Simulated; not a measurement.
# Calculated records

**A hypothetical structure for Na4ScBe**

Symmetry: P-6m2, No. 187, hexagonal system. Conventional cell: a = 5.797 Å, b = 5.797 Å, c = 5.325 Å, α = 90.00°, β = 90.00°, γ = 120.00°. Nearest to Sc lie 3 Na at 3.35 Å and 3 Be at 3.35 Å. Nearest to Na lie 6 Na at 2.79 to 3.18 Å and 2 Be at 3.11 Å. Nearest to Na lie 6 Na at 3.18 Å and 3 Sc at 3.35 Å and 3 Be at 3.35 Å. Be has 9 Na at 3.11 to 3.35 Å and 3 Sc at 3.35 Å nearest. Farther neighbours are not listed.

- method: DFT, PBE, plane-wave PAW, files of the set soft_1, scalar-relativistic, no spin, cell and ions relaxed at zero pressure; PAW set soft_1
- program: unnamed code
- settings: cutoff 420 eV, 5×5×6 k-mesh, Fermi-Dirac occupations, smearing width 0.05 eV, PAW set soft 1
- cost: 1 run, 19 s in all on 4 threads of Arm Neoverse V2, shared host (the runs of this entry)
- space group, relaxed: P-6m2
- conventional cell: a = 5.797, b = 5.797, c = 5.325 Å; α = 90.0°, β = 90.0°, γ = 120.0°
- volume per atom: 25.83 Å³ (guess 26.87)

Na4ScBe relaxes to P-6m2 with a = 5.797, b = 5.797 and c = 5.325 Å. The guessed volume was 4 % too large.

[Hosts, paths, dates, database ids (printed as entryN), source tags and the programs' standing remarks are cut or masked in the printed files.]
